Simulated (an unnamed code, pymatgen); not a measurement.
# What cell gives these lines?

A single-phase powder gives the lines below with Cu Kα (mean) X-rays, λ = 1.54184 Å. Its formula is Al2Cr.

The pattern is calculated, not measured: kinematic powder X-ray diffraction, neutral independent atoms without anomalous dispersion, Lorentz-polarisation factor of an unpolarised beam without monochromator (pymatgen; isotropic B of 1.45 Å² (Cr) and 1.92 Å² (Al)). Listed are all lines between 5° and 80°, the first 10.

| 2θ (°) | d (Å) | I |
| --- | --- | --- |
| 23.885 | 3.7255 | 26.6 |
| 40.412 | 2.2320 | 100.0 |
| 42.005 | 2.1509 | 77.7 |
| 48.895 | 1.8628 | 2.9 |
| 59.703 | 1.5488 | 24.2 |
| 66.389 | 1.4081 | 1.7 |
| 67.160 | 1.3938 | 4.6 |
| 72.391 | 1.3054 | 1.2 |
| 75.666 | 1.2569 | 19.2 |
| 76.747 | 1.2418 | 8.1 |

Find the lattice, the cell and the symmetry.

A cell with hexagonal axes accounts for every line: 1/d² = 4(h² + hk + k²)/(3a²) + l²/c². Least squares over the listed lines gives 4/(3a²) = 0.072048 and 1/c² = 0.128685 Å⁻².

| 2θ (°) | 1/d² obs | hkl | 1/d² calc |
| --- | --- | --- | --- |
| 23.885 | 0.07205 | 100 | 0.07205 |
| 40.412 | 0.20073 | 101 | 0.20073 |
| 42.005 | 0.21614 | 110 | 0.21614 |
| 48.895 | 0.28820 | 200 | 0.28819 |
| 59.703 | 0.41688 | 201 | 0.41688 |
| 66.389 | 0.50434 | 210 | 0.50434 |
| 67.160 | 0.51474 | 002 | 0.51474 |
| 72.391 | 0.58679 | 102 | 0.58679 |
| 75.666 | 0.63302 | 211 | 0.63302 |
| 76.747 | 0.64843 | 300 | 0.64843 |

Cell: a = 4.3019 Å, c = 2.7876 Å; volume 44.7 Å³.

In the true structure no condition holds for general hkl: the lattice is primitive. The space group sets no further condition on zones or rows. Absences alone leave P3, P-3, P312, P321, P3m1, P31m, P-31m, P-3m1, P6, P-6, P6/m, P622, P6mm, P-6m2, P-62m and P6/mmm; intensities must choose among them. The listed lines don't settle it: they also obey conditions that the true group lacks (for one, hhl: l=2n), since the lines that break them are weak, overlapped or out of range. Groups such as P31c, P-31c, P6_3mc, P-62c, P6_3/mmc, P6_3, P6_3/m and P6_322, each with conditions of its own, can't be excluded from this list.

In the model, 1 formula unit of Al2Cr fills the cell, 14.9 Å³ a site, density 3.94 g/cm³.

Structure used (Al₂Cr, P6/mmm (no. 191)):

```
site  atom    x    y    z
  1a    Cr    0    0    0
  2d    Al  2/3  1/3  1/2
```

The structure is made up (other elements in a known structure type) and was relaxed with DFT (PBE) in that symmetry; it need not be stable.

Measured cost of the runs behind these results (Al2Cr), all on 4 threads of Arm Neoverse V1, shared host:

| program | run | level | atoms | k-mesh | cutoff | wall time |
| --- | --- | --- | --- | --- | --- | --- |
| pymatgen | X-ray powder pattern | – | – | – | – | 1.4 s |
| unnamed code | cell relaxation | PBE, spin-polarised | 3 | 9×9×7 | 420 eV | 16 s |

[Logs are printed without paths, hosts, clocks, repeated set-up lines and the standing remarks that a program may print on its own settings, such as how far it seeks lower states.]

[A formula made up here can match a known compound.]
